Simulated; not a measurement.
```
LaB3: relaxing a made-up structure
1.0
     3.88961    0.00000    0.00000
     0.00000    3.88961    0.00000
     0.00000    0.00000    3.88961
La B
1 3
Direct
  0.00000 0.00000 0.00000
  0.50000 0.00000 0.50000
  0.50000 0.50000 0.00000
  0.00000 0.50000 0.50000
# method: DFT, PBE, plane-wave PAW, default files, scalar-relativistic, no spin, cell and ions relaxed at zero pressure
# program: unnamed code
# settings: cutoff 420 eV, 7×7×7 k-mesh, Fermi-Dirac occupations, smearing width 0.05 eV
# cost: 1 run, 5.2 s in all on 4 threads of Arm Neoverse N1, shared host (the runs of this entry)
# notes: Spin-orbit coupling is left out, which can matter for elements this heavy.
# space group, relaxed: Pm-3m
# conventional cell: a = 3.890, b = 3.890, c = 3.890 Å; α = 90.0°, β = 90.0°, γ = 90.0°
# volume per atom: 14.71 Å³ (guess 12.95)
```

[Logs are printed without paths, hosts, clocks, repeated set-up lines and the standing remarks that a program may print on its own settings, such as how far it seeks lower states.]

[Hosts, paths, dates, database ids (printed as entryN), source tags and the programs' standing remarks are cut or masked in the printed files.]
